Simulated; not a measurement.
# I on Au(110): change of the work function

Aim: the work function of Au(110) at several coverages of I (top site), and the dipole that each adsorbate carries.

Program: an electronic-structure code. Level of theory: plane-wave DFT, PBE, built-in PAW. Results are calculated unless marked as measured.

### 1. Starting point

The cell holds 5 atoms: 5 Au. Cell: a = 4.080 Å, b = 2.885 Å, c = 23.770 Å, α = 90.0°, β = 90.0°, γ = 90.0°. Vacuum lies along c.

### 2. The clean slab

The bare slab comes first, as the zero from which every change is counted. The two lowest layers are held at bulk places and the upper ones relax. The dipole correction removes the false field that a one-sided slab makes across the periodic vacuum, so each face gets a flat vacuum level of its own.

The input, input.yaml:

```yaml
crystal:
  lattice:
    - [4.08, 0.0, 0.0]
    - [0.0, 2.8849956672, 0.0]
    - [0.0, 0.0, 23.7699913345]
  atoms:
    - { symbol: Au, position: [0.0, 0.0, 0.3786286614] }
    - { symbol: Au, position: [0.5, 0.5, 0.4393143307] }
    - { symbol: Au, position: [0.0, 0.0, 0.5] }
    - { symbol: Au, position: [0.5, 0.5, 0.5606856693] }
    - { symbol: Au, position: [0.0, 0.0, 0.6213713386] }
kpoints:
  mp_grid: { grid: [7, 10, 1] }
hamiltonian:
  xc: pbe
scf:
  occupations: { method: fermi_dirac, width: 0.1 }
  convergence: { dr2_threshold: 1.0e-08 }
efield:
  axis: 3
  dipole_correction: true
  ramp_position: 0.97
  ramp_width: 0.06
relax:
  f_tol: 0.02
  max_steps: 60
  constraints: [{ sites: [0, 1] }]
output:
  write_potential: true
  write_density: true
  volumetric_format: npy
```

Run with:

```console
dft run input.yaml --threads 4 --pin off --max-ram 12288MiB --backend cpu --events-out ev --progress --plain --runs-dir out
```

Numbers of over 12 decimals in the logs are rounded to 6 here.

The program printed:

```text
Engine: dft, aarch64-unknown-linux-gnu
Pseudopotentials: kind: paw
Pseudopotential: Au, paw, valence charge 19, recommended cutoff 420 eV (normal), Au.paw
Functional definition: PBE
  parameter kappa = 0.804
  parameter beta = 0.066725
  exchange = pbe_x(kappa = kappa, mu = beta*pi^2/3)
  correlation = pbe_c(beta = beta)
Crystal: 5 atoms, lattice volume = 279.791 Å³
Basis set: ecut = 420 eV, 5463 PW (Γ), exchange–correlation on 60×40×320 points (8 copies of the dense FFT grid, shifted against one another)
Bands: 57, of which v1, the nominal top of the filled ones, is band 48 counted from 1 (47 counted from 0)
Symmetry: 4 space group operations
k-points: 24 of 70
Non-local potential: Au, projectors of the file, l = 0: 3, l = 1: 2, l = 2: 2, l = 3: 1
PAW form: soft (Blöchl's): semilocal exchange-correlation on the pseudo side does not see the compensation charge
PAW one-centre angular grid: Au, 590 points (default); XC on 64 Gauss nodes
Initial density: superposition of atomic densities (neutral atoms: chi_scale 0, normalization atom), corrected by the library's trained network
Initial wavefunctions: pseudopotential atomic-orbital guess
Functional: x = pbe(κ = 0.804, μ = 0.219515), c = pbe(β = 0.066725)
SCF iter   1: F=—  HF=-65745.242347 eV  |F-HF|=—  |Δ(HF+E_count)|=         —  Δρ=2.20e-3  dr2=1.01e-1  ethr=1.77e-3  p=0.000 e·Å  D=4.73e-14 V/Å  ΔV_dip=-0.00 eV  dr2_dipole=4.62e-8  V_vac-E_F(+/−)=4.69/4.69 eV  ⟨swp⟩=8.5  Hψ=5885  notcnv=0  defer=17
efield: sawtooth ramp at fractional position 0.9700 (set: `efield.ramp_position`, or a place that a band, a saddle search or an elastic batch's reference lends), width 0.0600; the density the first Hamiltonian is built on has a dipole p = 0.000 e·Å; the dipole correction subtracts the counter field D = 4.73e-14 V/Å, which shifts the + side's vacuum level by -0.00 eV against the − side's; the planar-averaged density in the ramp window peaks in size at 5.0e-6 e/Å³
preconditioner: auto → LDOS  [metal: Δε(μ)=0.060 eV  Ē_g=8.421 eV  σ=0.100 eV  W_gap=0.15  n_scr=52 (ndim 8)  ℏωp=16.5 eV  f_vac=0.631  D(μ)=1.71/eV (n_scr^D=6)  β→1.0]
SCF iter   2: F=—  HF=-65745.252302 eV  |F-HF|=—  |Δ(HF+E_count)|=   9.96e-3  Δρ=2.29e-3  dr2=4.74e-2  ethr=1.06e-4  p=-0.000 e·Å  D=-2.97e-5 V/Å  ΔV_dip=0.00 eV  dr2_dipole=9.20e-8  V_vac-E_F(+/−)=5.08/5.08 eV  ⟨swp⟩=2.6  Hψ=2728  notcnv=0  defer=55
SCF iter   3: F=—  HF=-65745.243536 eV  |F-HF|=—  |Δ(HF+E_count)|=   8.77e-3  Δρ=3.53e-4  dr2=2.35e-4  ethr=4.99e-5  p=-0.000 e·Å  D=-1.08e-5 V/Å  ΔV_dip=0.00 eV  dr2_dipole=1.53e-8  V_vac-E_F(+/−)=5.00/5.00 eV  ⟨swp⟩=2.0  Hψ=2070  notcnv=0  defer=55
SCF iter   4: F=—  HF=-65745.243530 eV  |F-HF|=—  |Δ(HF+E_count)|=   5.59e-6  Δρ=1.24e-4  dr2=4.41e-5  ethr=2.47e-7  p=-0.000 e·Å  D=-2.84e-6 V/Å  ΔV_dip=0.00 eV  dr2_dipole=1.33e-9  V_vac-E_F(+/−)=5.01/5.01 eV  ⟨swp⟩=3.5  Hψ=2949  notcnv=0  defer=55
SCF iter   5: F=—  HF=-65745.243545 eV  |F-HF|=—  |Δ(HF+E_count)|=   1.44e-5  Δρ=3.32e-5  dr2=3.75e-6  ethr=4.64e-8  p=-0.000 e·Å  D=-2.44e-7 V/Å  ΔV_dip=0.00 eV  dr2_dipole=5.65e-11  V_vac-E_F(+/−)=5.01/5.01 eV  ⟨swp⟩=2.0  Hψ=1975  notcnv=0  defer=55
SCF iter   6: F=—  HF=-65745.243573 eV  |F-HF|=—  |Δ(HF+E_count)|=   2.80e-5  Δρ=9.32e-6  dr2=2.35e-7  ethr=3.95e-9  p=-0.000 e·Å  D=-7.64e-8 V/Å  ΔV_dip=0.00 eV  dr2_dipole=8.48e-12  V_vac-E_F(+/−)=5.01/5.01 eV  ⟨swp⟩=2.3  Hψ=2263  notcnv=0  defer=54
SCF iter   7: F=—  HF=-65745.243573 eV  |F-HF|=—  |Δ(HF+E_count)|=   3.52e-7  Δρ=3.52e-6  dr2=6.05e-8  ethr=2.47e-10  p=-0.000 e·Å  D=-2.02e-9 V/Å  ΔV_dip=0.00 eV  dr2_dipole=1.40e-13  V_vac-E_F(+/−)=5.01/5.01 eV  ⟨swp⟩=3.1  Hψ=2646  notcnv=0  defer=54
SCF iter   8: F=-65745.243573 eV  HF=-65745.243573 eV  |F-HF|=2.29e-8  |Δ(HF+E_count)|=   8.99e-9  Δρ=8.33e-7  dr2=1.68e-9  ethr=1.05e-11  p=-0.000 e·Å  D=-5.68e-9 V/Å  ΔV_dip=0.00 eV  dr2_dipole=3.27e-14  V_vac-E_F(+/−)=5.01/5.01 eV  ⟨swp⟩=8.2  Hψ=9797  notcnv=0
SCF 1 converged in 8 iterations: F = -65745.243573 eV  dr2 = 1.68e-9
  greatest PAW one-centre occupation: 1.000 electrons in one spin orbital (limit 2), on the Au atom at site 1 (counted from 0), in its partial waves of l = 0
relax step   1: F+E_penalty+E_count = -65745.24357306 eV  Δ(F+E_penalty+E_count) = +0.000e0 eV  max|allowed force component| = 7.127e-1 eV/Å  Δτ_max = 0.0000 Å  (8 SCF iters, accepted)
Initial density: handed on by an earlier stage of this run
Initial wavefunctions: those handed on with the density
iter 1 solved again at ethr=7.04e-5 eV; its pass at ethr=3.10e-3 eV (dr2=6.69e-2 eV) is discarded
SCF iter   1: F=—  HF=-65745.333863 eV  |F-HF|=—  |Δ(HF+E_count)|=         —  Δρ=4.79e-3  dr2=6.70e-2  ethr=7.04e-5  p=0.000 e·Å  D=1.40e-6 V/Å  ΔV_dip=-0.00 eV  dr2_dipole=3.83e-3  V_vac-E_F(+/−)=5.04/5.04 eV  ⟨swp⟩=1.9  Hψ=5565  notcnv=0  defer=54
efield: sawtooth ramp at fractional position 0.9700 (set: `efield.ramp_position`, or a place that a band, a saddle search or an elastic batch's reference lends), width 0.0600; the density the first Hamiltonian is built on has a dipole p = 0.000 e·Å; the dipole correction subtracts the counter field D = 1.40e-6 V/Å, which shifts the + side's vacuum level by -0.00 eV against the − side's; the planar-averaged density in the ramp window peaks in size at 3.7e-6 e/Å³
preconditioner: auto → LDOS  [metal: Δε(μ)=0.143 eV  Ē_g=8.448 eV  σ=0.100 eV  W_gap=0.31  n_scr=52 (ndim 8)  ℏωp=16.5 eV  f_vac=0.627  D(μ)=1.65/eV (n_scr^D=6)  β→1.0]
SCF iter   2: F=—  HF=-65745.336024 eV  |F-HF|=—  |Δ(HF+E_count)|=   2.16e-3  Δρ=3.09e-3  dr2=7.97e-2  ethr=7.04e-5  p=0.006 e·Å  D=4.05e-3 V/Å  ΔV_dip=-0.10 eV  dr2_dipole=9.17e-3  V_vac-E_F(+/−)=4.90/5.00 eV  ⟨swp⟩=2.1  Hψ=2467  notcnv=0  defer=54
SCF iter   3: F=—  HF=-65745.319582 eV  |F-HF|=—  |Δ(HF+E_count)|=   1.64e-2  Δρ=6.29e-4  dr2=1.22e-3  ethr=7.04e-5  p=0.000 e·Å  D=1.75e-5 V/Å  ΔV_dip=-0.00 eV  dr2_dipole=4.68e-5  V_vac-E_F(+/−)=5.01/5.01 eV  ⟨swp⟩=2.1  Hψ=2129  notcnv=0  defer=54
SCF iter   4: F=—  HF=-65745.319395 eV  |F-HF|=—  |Δ(HF+E_count)|=   1.87e-4  Δρ=2.40e-4  dr2=2.26e-4  ethr=1.28e-6  p=0.000 e·Å  D=2.10e-4 V/Å  ΔV_dip=-0.00 eV  dr2_dipole=5.38e-6  V_vac-E_F(+/−)=4.99/5.00 eV  ⟨swp⟩=3.0  Hψ=2765  notcnv=0  defer=54
SCF iter   5: F=—  HF=-65745.319344 eV  |F-HF|=—  |Δ(HF+E_count)|=   5.11e-5  Δρ=7.34e-5  dr2=2.07e-5  ethr=2.38e-7  p=0.000 e·Å  D=6.97e-5 V/Å  ΔV_dip=-0.00 eV  dr2_dipole=1.16e-6  V_vac-E_F(+/−)=5.00/5.00 eV  ⟨swp⟩=2.0  Hψ=1946  notcnv=0  defer=54
[...]
SCF iter   2: F=—  HF=-65745.326582 eV  |F-HF|=—  |Δ(HF+E_count)|=   7.06e-4  Δρ=1.27e-3  dr2=1.19e-2  ethr=9.07e-6  p=0.005 e·Å  D=3.01e-3 V/Å  ΔV_dip=-0.07 eV  dr2_dipole=2.15e-3  V_vac-E_F(+/−)=4.94/5.01 eV  ⟨swp⟩=2.2  Hψ=2654  notcnv=0  defer=57
SCF iter   3: F=—  HF=-65745.324175 eV  |F-HF|=—  |Δ(HF+E_count)|=   2.41e-3  Δρ=2.21e-4  dr2=2.03e-4  ethr=9.07e-6  p=0.001 e·Å  D=5.97e-4 V/Å  ΔV_dip=-0.01 eV  dr2_dipole=3.32e-5  V_vac-E_F(+/−)=4.99/5.01 eV  ⟨swp⟩=2.0  Hψ=2128  notcnv=0  defer=57
SCF iter   4: F=—  HF=-65745.324152 eV  |F-HF|=—  |Δ(HF+E_count)|=   2.26e-5  Δρ=9.30e-5  dr2=4.28e-5  ethr=2.13e-7  p=0.001 e·Å  D=5.29e-4 V/Å  ΔV_dip=-0.01 eV  dr2_dipole=4.82e-6  V_vac-E_F(+/−)=4.99/5.00 eV  ⟨swp⟩=3.4  Hψ=2750  notcnv=0  defer=57
SCF iter   5: F=—  HF=-65745.324168 eV  |F-HF|=—  |Δ(HF+E_count)|=   1.57e-5  Δρ=3.19e-5  dr2=4.61e-6  ethr=4.50e-8  p=0.001 e·Å  D=4.33e-4 V/Å  ΔV_dip=-0.01 eV  dr2_dipole=7.37e-7  V_vac-E_F(+/−)=4.99/5.00 eV  ⟨swp⟩=2.0  Hψ=1904  notcnv=0  defer=57
SCF iter   6: F=—  HF=-65745.324202 eV  |F-HF|=—  |Δ(HF+E_count)|=   3.40e-5  Δρ=5.25e-6  dr2=1.64e-7  ethr=4.85e-9  p=0.001 e·Å  D=3.77e-4 V/Å  ΔV_dip=-0.01 eV  dr2_dipole=6.42e-9  V_vac-E_F(+/−)=5.00/5.00 eV  ⟨swp⟩=2.0  Hψ=2051  notcnv=0  defer=57
SCF iter   7: F=-65745.324202 eV  HF=-65745.324202 eV  |F-HF|=5.03e-8  |Δ(HF+E_count)|=   7.01e-8  Δρ=1.71e-6  dr2=8.09e-9  ethr=1.05e-11  p=0.001 e·Å  D=3.77e-4 V/Å  ΔV_dip=-0.01 eV  dr2_dipole=5.46e-10  V_vac-E_F(+/−)=5.00/5.00 eV  ⟨swp⟩=8.8  Hψ=10527  notcnv=0
SCF 3 converged in 7 iterations: F = -65745.324202 eV  dr2 = 8.09e-9
relax step   3: F+E_penalty+E_count = -65745.32420190 eV  Δ(F+E_penalty+E_count) = -4.853e-3 eV  max|allowed force component| = 2.953e-2 eV/Å  Δτ_max = 0.0500 Å  (7 SCF iters, accepted)
SCF iter   1: F=—  HF=-65745.324587 eV  |F-HF|=—  |Δ(HF+E_count)|=         —  Δρ=4.03e-4  dr2=5.17e-4  ethr=5.89e-6  p=0.001 e·Å  D=3.77e-4 V/Å  ΔV_dip=-0.01 eV  dr2_dipole=5.29e-5  V_vac-E_F(+/−)=5.00/5.01 eV  ⟨swp⟩=3.2  Hψ=3168  notcnv=0  defer=57
efield: sawtooth ramp at fractional position 0.9700 (set: `efield.ramp_position`, or a place that a band, a saddle search or an elastic batch's reference lends), width 0.0600; the density the first Hamiltonian is built on has a dipole p = 0.001 e·Å; the dipole correction subtracts the counter field D = 3.77e-4 V/Å, which shifts the + side's vacuum level by -0.01 eV against the − side's; the planar-averaged density in the ramp window peaks in size at 7.7e-6 e/Å³
preconditioner: auto → LDOS  [metal: Δε(μ)=0.211 eV  Ē_g=8.392 eV  σ=0.100 eV  W_gap=0.43  n_scr=52 (ndim 8)  ℏωp=16.5 eV  f_vac=0.624  D(μ)=1.63/eV (n_scr^D=6)  β→1.0]
SCF iter   2: F=—  HF=-65745.324624 eV  |F-HF|=—  |Δ(HF+E_count)|=   3.71e-5  Δρ=3.30e-4  dr2=7.19e-4  ethr=5.44e-7  p=0.002 e·Å  D=1.19e-3 V/Å  ΔV_dip=-0.03 eV  dr2_dipole=1.16e-4  V_vac-E_F(+/−)=4.98/5.01 eV  ⟨swp⟩=2.6  Hψ=2923  notcnv=0  defer=57
SCF iter   3: F=—  HF=-65745.324473 eV  |F-HF|=—  |Δ(HF+E_count)|=   1.52e-4  Δρ=6.71e-5  dr2=1.87e-5  ethr=5.44e-7  p=0.001 e·Å  D=4.76e-4 V/Å  ΔV_dip=-0.01 eV  dr2_dipole=7.72e-7  V_vac-E_F(+/−)=5.00/5.01 eV  ⟨swp⟩=2.0  Hψ=2190  notcnv=0  defer=57
SCF iter   4: F=—  HF=-65745.324481 eV  |F-HF|=—  |Δ(HF+E_count)|=   8.66e-6  Δρ=2.63e-5  dr2=2.72e-6  ethr=1.97e-8  p=0.001 e·Å  D=5.27e-4 V/Å  ΔV_dip=-0.01 eV  dr2_dipole=3.66e-8  V_vac-E_F(+/−)=4.99/5.01 eV  ⟨swp⟩=2.8  Hψ=2529  notcnv=0  defer=57
SCF iter   5: F=—  HF=-65745.324502 eV  |F-HF|=—  |Δ(HF+E_count)|=   2.06e-5  Δρ=6.76e-6  dr2=1.63e-7  ethr=2.86e-9  p=0.001 e·Å  D=5.12e-4 V/Å  ΔV_dip=-0.01 eV  dr2_dipole=1.26e-8  V_vac-E_F(+/−)=4.99/5.01 eV  ⟨swp⟩=2.1  Hψ=1977  notcnv=0  defer=57
SCF iter   6: F=—  HF=-65745.324502 eV  |F-HF|=—  |Δ(HF+E_count)|=   7.76e-9  Δρ=1.32e-6  dr2=1.02e-8  ethr=1.71e-10  p=0.001 e·Å  D=5.03e-4 V/Å  ΔV_dip=-0.01 eV  dr2_dipole=8.11e-10  V_vac-E_F(+/−)=4.99/5.01 eV  ⟨swp⟩=2.0  Hψ=2319  notcnv=0  defer=57
SCF iter   7: F=-65745.324502 eV  HF=-65745.324502 eV  |F-HF|=4.28e-9  |Δ(HF+E_count)|=   6.81e-9  Δρ=3.68e-7  dr2=3.89e-10  ethr=1.05e-11  p=0.001 e·Å  D=5.03e-4 V/Å  ΔV_dip=-0.01 eV  dr2_dipole=5.80e-14  V_vac-E_F(+/−)=4.99/5.01 eV  ⟨swp⟩=9.8  Hψ=9065  notcnv=0
SCF 4 converged in 7 iterations: F = -65745.324502 eV  dr2 = 3.89e-10
relax step   4: F+E_penalty+E_count = -65745.32450200 eV  Δ(F+E_penalty+E_count) = -3.001e-4 eV  max|allowed force component| = 2.393e-3 eV/Å  Δτ_max = 0.0142 Å  (7 SCF iters, accepted)
NSCF: frozen V_eff on 24 k-points
the band table was solved once a step of the walk had ended and its energy, with any forces and stress, was formed, with the checks that follow a solve (7534 applications of the Hamiltonian). They found nothing against the state; the energy, forces and stress were not computed again (output.eigenvalues in the input reference)
WARN: The output density's exchange-correlation potential varies sharply where the density is thin. Do not read a vacuum level from v_tot or v_xc, or from such a field of the output density. On a cell that repeats whose density bears no net charge and no dipole along the vacuum's axis use v_es (v_loc + v_h of the components); under efield.dipole_correction with no amplitude use v_es + v_field, which holds any externa [...]
SCF converged after 7 iterations
Free energy (F): -65745.324502 eV
Harris-Foulkes:  -65745.324502 eV  (|F-HF|=4.28e-9)
Internal energy: -65745.271840 eV  (E = F + TS)
E sigma→0 (E₀):  -65745.298171 eV
Entropy (-TS):   -0.052662 eV (-10.532 meV/atom)
Fermi energy:    2.730034 eV
Dipole field:    D = 0.000503 V/Å  (p = 0.000777 e·Å, saw-weighted, corrected)
Work function:   Φ+ = 4.9946 eV   Φ− = 5.0066 eV
Levels:          The Fermi level and band energies are counted from a zero that moves with the ramp; work functions are not
--- Per-component energies (eV) ---
  E_band       = -2684.778231
  E_kinetic    = 3020.743951
  E_local      = -138905.064595  (includes V_loc(G=0)·N_el)
  E_nonlocal   = 372.630086
  E_hartree    = 68003.824534
  E_xc         = -1135.975125
  E_vxc        = -1370.313983  (∫ρ·V_xc dr)
  E_paw        = -48534.927066  (= ΣΔE_a)
  E_vpaw       = -1810.424327  (= ΣTr[D̂ρ^β])
  E_aug_tail   = 0.007224  (compensation charges beyond the density's cutoff)
  E_efield     = 0.000000  (sawtooth field / dipole correction)
  E_vefield    = -0.004789  (∫n·V_field dr)
  E_ewald      = 51433.489151
  E_smearing   = -0.052662  (= −TS)
  E_closure    = 0.000000  (closes the sum)
  Σ components = -65745.324502   (vs F -65745.324502, Δ=0.00e0)
--- Forces (eV/Å), atoms counted from 1 ---
  atom   1  Au    -0.00000000     0.00000000     0.18655856
  atom   2  Au    -0.00000000    -0.00000000    -0.18787524
  atom   3  Au     0.00000000     0.00000000     0.00194427
  atom   4  Au     0.00000000     0.00000000    -0.00239306
  atom   5  Au     0.00000000    -0.00000000     0.00175297
  max |Σ_I F_I| component: 1.25e-5 eV/Å
--- Band table (eV; the first three rows and the last of 24) ---
  k-point 0: bands = [... 44 lower, 0.8018, 0.9628, 1.2044, 1.2939, 3.1271, 5.4980, 5.8614, 7.4091, ... 5 higher]
  k-point 1: bands = [... 44 lower, 0.7056, 0.9612, 1.1396, 1.3978, 3.3806, 6.0827, 6.0838, 7.6054, ... 5 higher]
  k-point 2: bands = [... 44 lower, 0.6437, 0.8886, 1.2110, 1.7069, 4.0386, 6.6441, 7.4765, 8.0798, ... 5 higher]
  k-point 23: bands = [... 44 lower, 1.1267, 3.3414, 3.5457, 5.5369, 5.6203, 6.2326, 6.3159, 6.6006, ... 5 higher]
--- Relaxed structure (4 steps of the walk, 4 accepted, 0 SCFs on fresh bases) ---
  F+E_penalty+E_count = -65745.32450200 eV   max|allowed force component| = 2.393e-3 eV/Å
  atoms:
    - { symbol: Au, position: [0.0, 0.0, 0.3786286614] }
    - { symbol: Au, position: [0.5, 0.500000, 0.439314] }
    - { symbol: Au, position: [0, 0, 0.504071] }
    - { symbol: Au, position: [0.5, 0.500000, 0.570835] }
    - { symbol: Au, position: [0, 0, 0.628253] }
```

Elapsed: 36 s, on 4 threads of Arm Neoverse V1, shared host; peak memory 0.74 GiB; 2.3 min of CPU time.

Step by step:

| step | energy less that of the first step (eV) | largest force component (eV/Å) |
| --- | --- | --- |
| 1 | 0.0000 | 0.7127 |
| 2 | -0.0758 | 0.0951 |
| 3 | -0.0806 | 0.0295 |
| 4 | -0.0809 | 0.0024 |

The run keeps the 4 symmetry operations that it works with, so distortions that break them were not tested.

The atoms that moved most (Å):

```
atom     dx     dy     dz  length
 Au4  0.000  0.000  0.241   0.241
 Au5  0.000  0.000  0.164   0.164
 Au3  0.000  0.000  0.097   0.097
```

Final coordinates:

```cif
data_structure
_symmetry_space_group_name_H-M 'P 1'
_symmetry_Int_Tables_number 1
_cell_length_a 4.0800
_cell_length_b 2.8850
_cell_length_c 23.7700
_cell_angle_alpha 90.000
_cell_angle_beta 90.000
_cell_angle_gamma 90.000
_cell_volume 279.79
loop_
_atom_site_label
_atom_site_type_symbol
_atom_site_fract_x
_atom_site_fract_y
_atom_site_fract_z
_atom_site_occupancy
Au1 Au 0.00000 0.00000 0.37863 1
Au2 Au 0.50000 0.50000 0.43931 1
Au3 Au 0.00000 0.00000 0.50407 1
Au4 Au 0.50000 0.50000 0.57083 1
Au5 Au 0.00000 0.00000 0.62825 1
```

This step gave:

```yaml
energy_at_zero_smearing: -65745.2982 eV
work_function_upper_face: 4.995 eV
dipole_along_the_normal: 7.77e-4 e·Å
```

Running mean over 1.442 Å of the planar mean; the ramp of the sawtooth is left out. Electron's electrostatic potential energy less the Fermi level against z:

| z (Å) | electron's electrostatic potential energy less the Fermi level (eV) |
| --- | --- |
| 3.0 | 5.01 |
| 3.5 | 5.01 |
| 4.0 | 5.01 |
| 4.5 | 5.01 |
| 5.0 | 5.01 |
| 5.5 | 5.00 |
| 6.0 | 4.99 |
| 6.5 | 4.94 |
| 7.0 | 4.74 |
| 7.5 | 3.82 |
| 8.0 | 0.740 |
| 8.5 | -3.68 |
| 9.0 | -6.98 |
| 9.5 | -8.05 |
| 10.0 | -8.25 |
| 10.5 | -8.07 |
| 11.0 | -7.71 |
| 11.5 | -7.71 |
| 12.0 | -7.77 |
| 12.5 | -7.36 |
| 13.0 | -7.39 |
| 13.5 | -8.19 |
| 14.0 | -8.87 |
| 14.5 | -8.65 |
| 15.0 | -7.03 |
| 15.5 | -3.18 |
| 16.0 | 1.25 |
| 16.5 | 4.05 |
| 17.0 | 4.77 |
| 17.5 | 4.94 |
| 18.0 | 4.98 |
| 18.5 | 4.99 |
| 19.0 | 4.99 |
| 19.5 | 4.99 |
| 20.0 | 4.99 |
| 20.5 | 4.99 |

The relaxation took 4 steps and lowered the energy by 0.081 eV; the largest force on the free atoms ends at 0.0024 eV/Å.

The work function of the upper face is 4.99 eV.

[end of part 1 of 5]

[Logs are printed without paths, hosts, clocks, repeated set-up lines and the standing remarks that a program may print on its own settings, such as how far it seeks lower states.]

[Hosts, paths, dates, database ids (printed as entryN), source tags and the programs' standing remarks are cut or masked in the printed files.]

[Maps of the electrostatic potential energy from the program leave out the sawtooth potential of an applied field or a dipole correction, so their vacuum need not be flat; planar profiles and work functions include it.]
